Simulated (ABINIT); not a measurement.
# InF (Pm-3m): zone-centre phonons

Aim: the zone-centre modes of InF (Pm-3m).

Calculated with ABINIT 10.8.3; DFT PBEsol, scalar-relativistic, plane waves, PseudoDojo norm-conserving pseudopotentials.

The structure was built from a prototype and need not be the compound's stable phase.

### Step 1. The starting structure

The structure is cubic, space group Pm-3m (No. 221). Conventional cell: a = 3.158 Å, b = 3.158 Å, c = 3.158 Å, α = 90.00°, β = 90.00°, γ = 90.00°. In has 8 F at 2.74 Å nearest. F has 8 In at 2.74 Å nearest. Farther neighbours and most contacts between anions are not listed.

### Step 2. A first look

A first run with smearing and empty bands tells whether the crystal has a gap, which decides between fixed occupations and smearing later on.

probe.abi

```
# ground state
tolvrs 1.0d-08
prtden 1
prtwf 1

# basis, mesh and filling
ecut 36.0
ngkpt 6 6 6
nshiftk 1
shiftk 0.0 0.0 0.0
istwfk *1
occopt 7
tsmear 0.005
nband 17
nstep 100
diemac 9.0
prtebands 0
prtgsr 0
useylm 1

# cell and atoms
acell 3*1.0 Angstrom
rprim 
    3.15834 0.0 0.0
    0.0 3.15834 0.0
    0.0 0.0 3.15834
ntypat 2
znucl 49 9
natom 2
typat 1 2
xred 
    0.0 0.0 0.0
    0.5 0.5 0.5
pp_dirpath "./pseudo"
pseudos "In.upf, F.upf"
```

Started as:

```bash
> OMP_NUM_THREADS=1 mpirun -n 4 abinit probe.abi > probe.log
```

Numbers of over 12 decimals in the logs are rounded to 6 here.

probe.abo, the main output file:

```text
[banners, grids, parts of the stress and lines that vanish by symmetry left out]
- input  file    -> probe.abi
- output file    -> probe.abo
- root for input  files -> probei
[...]
Symmetries : space group Pm -3 m (#221); Bravais cP (primitive cubic)
[...]
mpw =        2272          nfft =       46656          nkpt =          20
[...]
== DATASET  1 ==================================================================
[...]
cutoff_energies: {ecut:  36.0, pawecutdg:  -1.0, }
[...]
ETOT  1  -90.687944082835    -9.069E+01 5.693E-01 3.079E+02
 ETOT  2  -90.693083925984    -5.140E-03 2.301E-02 5.738E+02
 ETOT  3  -90.866890197310    -1.738E-01 5.488E-03 2.319E+01
 ETOT  4  -90.872112296388    -5.222E-03 1.765E-03 5.076E-01
 ETOT  5  -90.872217606054    -1.053E-04 2.379E-03 1.097E-02
 ETOT  6  -90.872221017785    -3.412E-06 8.457E-04 1.947E-03
 ETOT  7  -90.872221402060    -3.843E-07 1.115E-03 3.285E-05
 ETOT  8  -90.872221407019    -4.959E-09 3.162E-04 1.033E-06
 ETOT  9  -90.872221407191    -1.724E-10 4.227E-04 3.494E-09
 At SCF step    9       vres2   =  3.49E-09 < tolvrs=  1.00E-08 =>converged.
[...]
sigma(1 1)= -2.17012499E-04  sigma(3 2)=  0.00000000E+00
  sigma(2 2)= -2.17012499E-04  sigma(3 1)=  0.00000000E+00
  sigma(3 3)= -2.17012499E-04  sigma(2 1)=  0.00000000E+00
[...]
convergence: {deltae: -1.724E-10, res2:  3.494E-09, residm:  4.227E-04, diffor: null, }
etotal    :  -9.08722214E+01
[...]
sigma(1 1)= -2.17012499E-04  sigma(3 2)=  0.00000000E+00
  sigma(2 2)= -2.17012499E-04  sigma(3 1)=  0.00000000E+00
  sigma(3 3)= -2.17012499E-04  sigma(2 1)=  0.00000000E+00
[...]
- sigma(1 1)= -6.38472815E+00  sigma(3 2)=  0.00000000E+00
- sigma(2 2)= -6.38472815E+00  sigma(3 1)=  0.00000000E+00
- sigma(3 3)= -6.38472815E+00  sigma(2 1)=  0.00000000E+00
[...]
fcart     -0.0000000000E+00 -0.0000000000E+00 -0.0000000000E+00
           strten     -2.1701249893E-04 -2.1701249893E-04 -2.1701249893E-04
================================================================================

[key lines of the parts left out:]
pressure_GPa:   6.3847E+00
```

Elapsed: 7.5 s, on 4 MPI ranks of Arm Neoverse V1, shared host.

Numbers from this step:

* volume per atom: 15.75 Å³
* pressure: 6.385 GPa
* gap on the k-mesh: 0 eV

No gap opens on this mesh, so smearing is kept; the printed pressure holds the stress of the finite basis too.

### Step 3. Rough relaxation

The typed start is rough, so a first relaxation with smearing and loose thresholds takes it towards rest cheaply.

prerelax.abi

```
# relaxation
ionmov 2
optcell 2
dilatmx 1.15
chkdilatmx 0
ntime 40
tolmxf 3.0d-04
tolvrs 1.0d-10
prtwf 0
prtden 0
chksymtnons 0

# basis, mesh and filling
ecut 36.0
ecutsm 3.0
ngkpt 6 6 6
nshiftk 1
shiftk 0.0 0.0 0.0
istwfk *1
occopt 7
tsmear 0.005
nband 17
nstep 100
diemac 1000000.0
prtebands 0
prtgsr 0
useylm 1

# cell and atoms
acell 3*1.0 Angstrom
rprim 
    3.15834 0.0 0.0
    0.0 3.15834 0.0
    0.0 0.0 3.15834
ntypat 2
znucl 49 9
natom 2
typat 1 2
xred 
    0.0 0.0 0.0
    0.5 0.5 0.5
pp_dirpath "./pseudo"
pseudos "In.upf, F.upf"
```

Started as:

```bash
> OMP_NUM_THREADS=1 mpirun -n 4 abinit prerelax.abi > prerelax.log
```

prerelax.abo, the main output file:

```text
[banners, grids, parts of the stress and lines that vanish by symmetry left out]
- input  file    -> prerelax.abi
- output file    -> prerelax.abo
- root for input  files -> prerelaxi
[...]
Symmetries : space group Pm -3 m (#221); Bravais cP (primitive cubic)
[...]
mpw =        3362          nfft =       64000          nkpt =          20
[...]
== DATASET  1 ==================================================================
[...]
cutoff_energies: {ecut:  36.0, pawecutdg:  -1.0, }
[...]
ETOT  1  -90.681118848029    -9.068E+01 2.298E-01 4.269E+02
 ETOT  2  -90.716884500249    -3.577E-02 1.919E-02 6.529E+02
 ETOT  3  -90.867086362400    -1.502E-01 1.475E-02 2.957E+01
 ETOT  4  -90.871562646170    -4.476E-03 4.970E-03 1.106E+00
 ETOT  5  -90.871717286826    -1.546E-04 9.398E-04 2.644E-02
[...]
At SCF step   10       vres2   =  8.03E-13 < tolvrs=  1.00E-10 =>converged.
[...]
ETOT  9  -90.874403114953     7.674E-13 1.465E-08 2.704E-11
 At SCF step    9       vres2   =  2.70E-11 < tolvrs=  1.00E-10 =>converged.
[...]
sigma(1 1)= -2.99021971E-06  sigma(3 2)=  0.00000000E+00
  sigma(2 2)= -2.99021971E-06  sigma(3 1)=  0.00000000E+00
  sigma(3 3)= -2.99021971E-06  sigma(2 1)=  0.00000000E+00
[...]
convergence: {deltae:  7.674E-13, res2:  2.704E-11, residm:  1.465E-08, diffor: null, }
etotal    :  -9.08744031E+01
[...]
At Broyd/MD step   4, gradients are converged :
[...]
sigma(1 1)= -2.99021971E-06  sigma(3 2)=  0.00000000E+00
  sigma(2 2)= -2.99021971E-06  sigma(3 1)=  0.00000000E+00
  sigma(3 3)= -2.99021971E-06  sigma(2 1)=  0.00000000E+00
[...]
- sigma(1 1)= -8.79753011E-02  sigma(3 2)=  0.00000000E+00
- sigma(2 2)= -8.79753011E-02  sigma(3 1)=  0.00000000E+00
- sigma(3 3)= -8.79753011E-02  sigma(2 1)=  0.00000000E+00
[...]
fcart     -0.0000000000E+00 -0.0000000000E+00 -0.0000000000E+00
           strten     -2.9902197081E-06 -2.9902197081E-06 -2.9902197081E-06
================================================================================

[key lines of the parts left out:]
pressure_GPa:   8.7975E-02
Total energy (etotal) [Ha]= -9.08744031149535E+01
```

Wall time 35 s (4 MPI ranks).

The steps of the relaxation:

```csv
step,energy less that of the first step (eV),largest force (eV/Å),volume (Å³)
1,0.0000,0.0000,31.50
2,-0.0273,0.0000,32.20
3,-0.0715,0.0000,34.59
4,-0.0729,0.0000,35.09
```

```csv
"conventional cell, symmetrised",before,after,change
a (Å),3.158,3.274,+3.7 %
b (Å),3.158,3.274,+3.7 %
c (Å),3.158,3.274,+3.7 %
volume (Å³/atom),15.75,17.55,+11.4 %
```

The relaxed structure:

```
In F
1.0
     3.27389    0.00000    0.00000
     0.00000    3.27389    0.00000
     0.00000    0.00000    3.27389
In F
1 1
Cartesian
  0.0000 0.0000 0.0000
  1.6369 1.6369 1.6369
```

This step gave:

```
volume per atom : 17.55 Å³
pressure        : 0.08798 GPa
```

The volume changes by +11.4 % in this run and stands +11.4 % from the first cell.

### Step 4. Relaxing the cell and atoms

The harmonic expansion needs vanishing forces, and a free crystal bears no stress, so cell and atoms are brought to rest. Stress is more sensitive to the basis than forces are: the last 3 Ha under the cutoff are smoothed with ecutsm, and the cutoff is raised above that of the later runs.

relax.abi

```
# relaxation
ionmov 2
optcell 2
dilatmx 1.08
ntime 40
tolmxf 1.0d-05
tolvrs 1.0d-14
prtwf 0
prtden 0
chksymtnons 0

# basis, mesh and filling
ecut 44.0
ecutsm 3.0
ngkpt 8 8 8
nshiftk 1
shiftk 0.0 0.0 0.0
istwfk *1
occopt 7
tsmear 0.01
nband 17
nstep 100
diemac 1000000.0
prtebands 0
prtgsr 0
useylm 1

# cell and atoms
acell 3*1.0 Angstrom
rprim 
    3.273894315 0.0 0.0
    0.0 3.273894315 0.0
    0.0 0.0 3.273894315
ntypat 2
znucl 49 9
natom 2
typat 1 2
xred 
    0.0 0.0 0.0
    0.5 0.5 0.5
pp_dirpath "./pseudo"
pseudos "In.upf, F.upf"
```

Started as:

```bash
> OMP_NUM_THREADS=1 mpirun -n 4 abinit relax.abi > relax.log
```

relax.abo, the main output file:

```text
[banners, grids, parts of the stress and lines that vanish by symmetry left out]
- input  file    -> relax.abi
- output file    -> relax.abo
- root for input  files -> relaxi
[...]
Symmetries : space group Pm -3 m (#221); Bravais cP (primitive cubic)
[...]
mpw =        4224          nfft =       64000          nkpt =          35
[...]
== DATASET  1 ==================================================================
[...]
cutoff_energies: {ecut:  44.0, pawecutdg:  -1.0, }
[...]
ETOT  1  -90.614569173804    -9.061E+01 4.950E-01 4.852E+02
 ETOT  2  -90.643034946695    -2.847E-02 3.346E-02 8.992E+02
 ETOT  3  -90.868555679369    -2.255E-01 2.068E-02 4.364E+01
 ETOT  4  -90.875244464724    -6.689E-03 6.288E-03 1.543E+00
 ETOT  5  -90.875467337123    -2.229E-04 1.096E-02 9.799E-02
[...]
At SCF step   13       vres2   =  5.91E-16 < tolvrs=  1.00E-14 =>converged.
[...]
sigma(1 1)=  3.68590903E-06  sigma(3 2)=  0.00000000E+00
  sigma(2 2)=  3.68590903E-06  sigma(3 1)=  0.00000000E+00
  sigma(3 3)=  3.68590903E-06  sigma(2 1)=  0.00000000E+00
[...]
convergence: {deltae:  1.947E-12, res2:  5.910E-16, residm:  2.278E-04, diffor: null, }
etotal    :  -9.08754828E+01
[...]
ETOT  1  -90.875480745112    -9.088E+01 2.647E-04 9.414E-03
[...]
At SCF step   10       vres2   =  2.53E-16 < tolvrs=  1.00E-14 =>converged.
[...]
sigma(1 1)=  3.12468175E-06  sigma(3 2)=  0.00000000E+00
  sigma(2 2)=  3.12468175E-06  sigma(3 1)=  0.00000000E+00
  sigma(3 3)=  3.12468175E-06  sigma(2 1)=  0.00000000E+00
[...]
convergence: {deltae:  5.116E-13, res2:  2.527E-16, residm:  1.735E-04, diffor: null, }
etotal    :  -9.08754831E+01
[...]
ETOT  1  -90.875412988537    -9.088E+01 1.332E-04 2.891E-01
[...]
ETOT  9  -90.875483736404     7.816E-13 1.004E-04 5.375E-13
 ETOT 10  -90.875483736408    -4.135E-12 3.514E-05 8.404E-15
 At SCF step   10       vres2   =  8.40E-15 < tolvrs=  1.00E-14 =>converged.
[...]
sigma(1 1)= -1.22599159E-08  sigma(3 2)=  0.00000000E+00
  sigma(2 2)= -1.22599159E-08  sigma(3 1)=  0.00000000E+00
  sigma(3 3)= -1.22599159E-08  sigma(2 1)=  0.00000000E+00
[...]
convergence: {deltae: -4.135E-12, res2:  8.404E-15, residm:  3.514E-05, diffor: null, }
etotal    :  -9.08754837E+01
[...]
At Broyd/MD step   3, gradients are converged :
[...]
sigma(1 1)= -1.22599159E-08  sigma(3 2)=  0.00000000E+00
  sigma(2 2)= -1.22599159E-08  sigma(3 1)=  0.00000000E+00
  sigma(3 3)= -1.22599159E-08  sigma(2 1)=  0.00000000E+00
[...]
- sigma(1 1)= -3.60699180E-04  sigma(3 2)=  0.00000000E+00
- sigma(2 2)= -3.60699180E-04  sigma(3 1)=  0.00000000E+00
- sigma(3 3)= -3.60699179E-04  sigma(2 1)=  0.00000000E+00
[...]
fcart     -0.0000000000E+00 -0.0000000000E+00 -0.0000000000E+00
           strten     -1.2259915931E-08 -1.2259915937E-08 -1.2259915912E-08
================================================================================

[key lines of the parts left out:]
pressure_GPa:   3.6070E-04
Total energy (etotal) [Ha]= -9.08754837364077E+01
```

The job ended after 59 s (4 MPI ranks; 3.9 min of CPU time).

Little changed from the start: no atom moved by 0.005 Å and no cell edge by 0.1 %.

Read from the output:

```yaml
volume_per_atom: 17.51 Å³
pressure: 3.61e-4 GPa
```

The volume changes by -0.2 % in this run and stands +11.1 % from the first cell.

### Step 5. Self-consistent run for the response

The response is built on these wavefunctions, so the potential is converged far more tightly than an energy would need. Smearing stays on, as the first look found no gap above 0.3 eV.

gs.abi

```
# ground state
tolvrs 1.0d-16
prtden 1
prtwf 1

# basis, mesh and filling
ecut 36.0
ngkpt 8 8 8
nshiftk 1
shiftk 0.0 0.0 0.0
istwfk *1
occopt 7
tsmear 0.01
nband 17
nstep 100
diemac 1000000.0
prtebands 0
prtgsr 0
useylm 1

# cell and atoms
acell 3*1.0 Angstrom
rprim 
    3.271521113 0.0 0.0
    0.0 3.271521113 0.0
    0.0 0.0 3.271521113
ntypat 2
znucl 49 9
natom 2
typat 1 2
xred 
    0.0 0.0 0.0
    0.5 0.5 0.5
pp_dirpath "./pseudo"
pseudos "In.upf, F.upf"
```

Started as:

```bash
> OMP_NUM_THREADS=1 mpirun -n 4 abinit gs.abi > gs.log
```

gs.abo, the main output file:

```text
[banners, grids, parts of the stress and lines that vanish by symmetry left out]
- input  file    -> gs.abi
- output file    -> gs.abo
- root for input  files -> gsi
[...]
Symmetries : space group Pm -3 m (#221); Bravais cP (primitive cubic)
[...]
mpw =        2469          nfft =       46656          nkpt =          35
[...]
== DATASET  1 ==================================================================
[...]
cutoff_energies: {ecut:  36.0, pawecutdg:  -1.0, }
[...]
ETOT  1  -90.661941302716    -9.066E+01 4.992E-01 3.309E+02
 ETOT  2  -90.682577066424    -2.064E-02 1.908E-02 5.407E+02
 ETOT  3  -90.867443892022    -1.849E-01 2.626E-02 3.340E+01
 ETOT  4  -90.874827083539    -7.383E-03 3.017E-03 1.126E+00
 ETOT  5  -90.875056814843    -2.297E-04 4.457E-03 7.567E-02
[...]
ETOT 14  -90.875076325798     1.009E-12 6.798E-05 2.779E-16
 ETOT 15  -90.875076325800    -2.217E-12 7.171E-05 9.442E-18
 At SCF step   15       vres2   =  9.44E-18 < tolvrs=  1.00E-16 =>converged.
[...]
sigma(1 1)=  2.41229762E-05  sigma(3 2)=  0.00000000E+00
  sigma(2 2)=  2.41229762E-05  sigma(3 1)=  0.00000000E+00
  sigma(3 3)=  2.41229762E-05  sigma(2 1)=  0.00000000E+00
[...]
convergence: {deltae: -2.217E-12, res2:  9.442E-18, residm:  7.171E-05, diffor: null, }
etotal    :  -9.08750763E+01
[...]
sigma(1 1)=  2.41229762E-05  sigma(3 2)=  0.00000000E+00
  sigma(2 2)=  2.41229762E-05  sigma(3 1)=  0.00000000E+00
  sigma(3 3)=  2.41229762E-05  sigma(2 1)=  0.00000000E+00
[...]
- sigma(1 1)=  7.09722462E-01  sigma(3 2)=  0.00000000E+00
- sigma(2 2)=  7.09722462E-01  sigma(3 1)=  0.00000000E+00
- sigma(3 3)=  7.09722462E-01  sigma(2 1)=  0.00000000E+00
[...]
fcart     -0.0000000000E+00 -0.0000000000E+00 -0.0000000000E+00
           strten      2.4122976184E-05  2.4122976184E-05  2.4122976184E-05
================================================================================

[key lines of the parts left out:]
pressure_GPa:  -7.0972E-01
```

Run time: 17 s. Hardware: 4 MPI ranks.

Numbers from this step:

```
pressure : -0.7097 GPa
```

The cell stands at -0.71 GPa: the relaxation ran with a smoothed and higher cutoff, and the difference is a stress of the finite basis.

### Step 6. Zone-centre analysis

anaddb reads the merged derivatives and imposes the acoustic sum rule.

anaddb.abi

```
ddb_filepath "gamma_DDB"
output_file "anaddb.abo"
outdata_prefix "anaddb"
asr 1
chneut 1
enunit 2
eivec 1
nph1l 1
qph1l 0.0 0.0 0.0 1.0
```

mrgddb.in

```
gamma_DDB
merged
2
dfpt_gammao_DDB
gso_DDB
```

Started as:

```bash
> mrgddb < mrgddb.in > mrgddb.log
> OMP_NUM_THREADS=1 anaddb anaddb.abi > anaddb.log
```

anaddb.abo, the main output file:

```text
-outvars_anaddb: echo values of input variables ----------------------

 Miscellaneous information :
      enunit         2
       eivec         1
         asr         1
 First list of wavevector (reduced coord.) :
       nph1l         1
       qph1l
                     0.00000000E+00  0.00000000E+00  0.00000000E+00    1.000E+00

================================================================================

 read the DDB information and perform some checks

  ==== Info on the Cryst% object ====
 Real(R)+Recip(G) space primitive vectors, cartesian coordinates (Bohr,Bohr^-1):
 R(1)=  6.1822789  0.0000000  0.0000000  G(1)=  0.1617527  0.0000000  0.0000000
 R(2)=  0.0000000  6.1822789  0.0000000  G(2)=  0.0000000  0.1617527  0.0000000
 R(3)=  0.0000000  0.0000000  6.1822789  G(3)=  0.0000000  0.0000000  0.1617527
 Unit cell volume ucvol=  2.3629024E+02 bohr^3
 Angles (23,13,12)=  9.00000000E+01  9.00000000E+01  9.00000000E+01 degrees
 Time-reversal symmetry is present
 Reduced atomic positions [iatom, xred, symbol]:
    1)    0.0000000  0.0000000  0.0000000  In
    2)    0.5000000  0.5000000  0.5000000   F

 DDB file with 3 blocks has been read.

================================================================================

 Treat the first list of vectors

  Phonon wavevector (reduced coordinates) :  0.00000  0.00000  0.00000
 Phonon energies in Hartree :
  -5.159694E-04 -5.159694E-04 -5.159694E-04  0.000000E+00  0.000000E+00
   0.000000E+00
 Phonon energies in meV     :
- -1.404024E+01 -1.404024E+01 -1.404024E+01  0.000000E+00  0.000000E+00
-  0.000000E+00
 Phonon frequencies in cm-1    :
- -1.132422E+02 -1.132422E+02 -1.132422E+02  0.000000E+00  0.000000E+00
-  0.000000E+00
 Phonon frequencies in Thz     :
- -3.394915E+00 -3.394915E+00 -3.394915E+00  0.000000E+00  0.000000E+00
-  0.000000E+00
 Phonon energies in Kelvin  :
- -1.629302E+02 -1.629302E+02 -1.629302E+02  0.000000E+00  0.000000E+00
-  0.000000E+00

 Eigendisplacements
 (will be given, for each mode : in cartesian coordinates
   for each atom the real part of the displacement vector,
   then the imaginary part of the displacement vector - absolute values smaller than 1.0d-7 are set to zero)
  Mode number    1   Energy   -5.159694E-04
 Attention : low frequency mode.
   (Could be unstable or acoustic mode)
-  1  0.00000000E+00  0.00000000E+00  8.23591902E-04
-     0.00000000E+00  0.00000000E+00  0.00000000E+00
-  2  0.00000000E+00  0.00000000E+00 -4.97751073E-03
-     0.00000000E+00  0.00000000E+00  0.00000000E+00
  Mode number    2   Energy   -5.159694E-04
 Attention : low frequency mode.
   (Could be unstable or acoustic mode)
-  1  0.00000000E+00 -8.23591902E-04  0.00000000E+00
-     0.00000000E+00  0.00000000E+00  0.00000000E+00
-  2  0.00000000E+00  4.97751073E-03  0.00000000E+00
-     0.00000000E+00  0.00000000E+00  0.00000000E+00
  Mode number    3   Energy   -5.159694E-04
 Attention : low frequency mode.
   (Could be unstable or acoustic mode)
-  1  8.23591902E-04  0.00000000E+00  0.00000000E+00
-     0.00000000E+00  0.00000000E+00  0.00000000E+00
-  2 -4.97751073E-03  0.00000000E+00  0.00000000E+00
-     0.00000000E+00  0.00000000E+00  0.00000000E+00
  Mode number    4   Energy    0.000000E+00
 Attention : low frequency mode.
   (Could be unstable or acoustic mode)
-  1  0.00000000E+00  0.00000000E+00  2.02470607E-03
-     0.00000000E+00  0.00000000E+00  0.00000000E+00
-  2  0.00000000E+00  0.00000000E+00  2.02470749E-03
-     0.00000000E+00  0.00000000E+00  0.00000000E+00
  Mode number    5   Energy    0.000000E+00
 Attention : low frequency mode.
   (Could be unstable or acoustic mode)
-  1  0.00000000E+00 -2.02470607E-03  0.00000000E+00
-     0.00000000E+00  0.00000000E+00  0.00000000E+00
-  2  0.00000000E+00 -2.02470749E-03  0.00000000E+00
-     0.00000000E+00  0.00000000E+00  0.00000000E+00
  Mode number    6   Energy    0.000000E+00
 Attention : low frequency mode.
   (Could be unstable or acoustic mode)
-  1  2.02470607E-03  0.00000000E+00  0.00000000E+00
-     0.00000000E+00  0.00000000E+00  0.00000000E+00
-  2  2.02470749E-03  0.00000000E+00  0.00000000E+00
-     0.00000000E+00  0.00000000E+00  0.00000000E+00

 Analysis of degeneracies and characters (maximum tolerance=1.00E-06 a.u.)
 For each vibration mode, or group of modes if degenerate,
 the characters are given for each symmetry operation (see the list in the log file).
 Symmetry characters of vibration mode #   1
       degenerate with vibration modes #   2 to    3
  3.0 -3.0 -1.0  1.0 -1.0  1.0 -1.0  1.0  1.0 -1.0 -1.0  1.0  1.0 -1.0 -1.0  1.0
  0.0 -0.0  0.0 -0.0 -0.0  0.0 -0.0  0.0  1.0 -1.0 -1.0  1.0 -1.0  1.0  1.0 -1.0
  0.0 -0.0 -0.0  0.0 -0.0  0.0  0.0 -0.0  1.0 -1.0  1.0 -1.0 -1.0  1.0 -1.0  1.0
 Symmetry characters of vibration mode #   4
       degenerate with vibration modes #   5 to    6
  3.0 -3.0 -1.0  1.0 -1.0  1.0 -1.0  1.0  1.0 -1.0 -1.0  1.0  1.0 -1.0 -1.0  1.0
 -0.0  0.0 -0.0  0.0  0.0 -0.0  0.0 -0.0  1.0 -1.0 -1.0  1.0 -1.0  1.0  1.0 -1.0
 -0.0  0.0  0.0 -0.0  0.0 -0.0 -0.0  0.0  1.0 -1.0  1.0 -1.0 -1.0  1.0 -1.0  1.0
-
```

It took 0.5 s on 1 thread.

Numbers from this step:

| Property | Result |
| --- | --- |
| highest optical zone-centre mode (no LO-TO term) | -113.2 cm⁻¹ |
| lowest optical zone-centre mode | -113.2 cm⁻¹ |

No LO-TO term; unit eigenvectors of the mass-weighted matrix, from anaddb's displacements. The modes at Γ (shares of kinetic energy by element, %) (negative means imaginary):

```csv
mode,frequency (cm⁻¹),symmetry,In %,F %
1,-113.2,T1u,14,86
2,-113.2,T1u,14,86
3,-113.2,T1u,14,86
4,0.0,acoustic,86,14
5,0.0,acoustic,86,14
6,0.0,acoustic,86,14
```

Displacements in mode 3 (-113.2 cm⁻¹), the largest set to 1:
```
In1  0.17  0.00  0.00
F2  -1.00  0.00  0.00
```

(Continued in part 2 of 3.)

[Host names and launcher messages were left out of these logs when they were recorded.]

[Logs are printed without paths, hosts, clocks, repeated set-up lines and the standing remarks that a program may print on its own settings, such as how far it seeks lower states.]

[Hosts, paths, dates, database ids (printed as entryN), source tags and the programs' standing remarks are cut or masked in the printed files.]
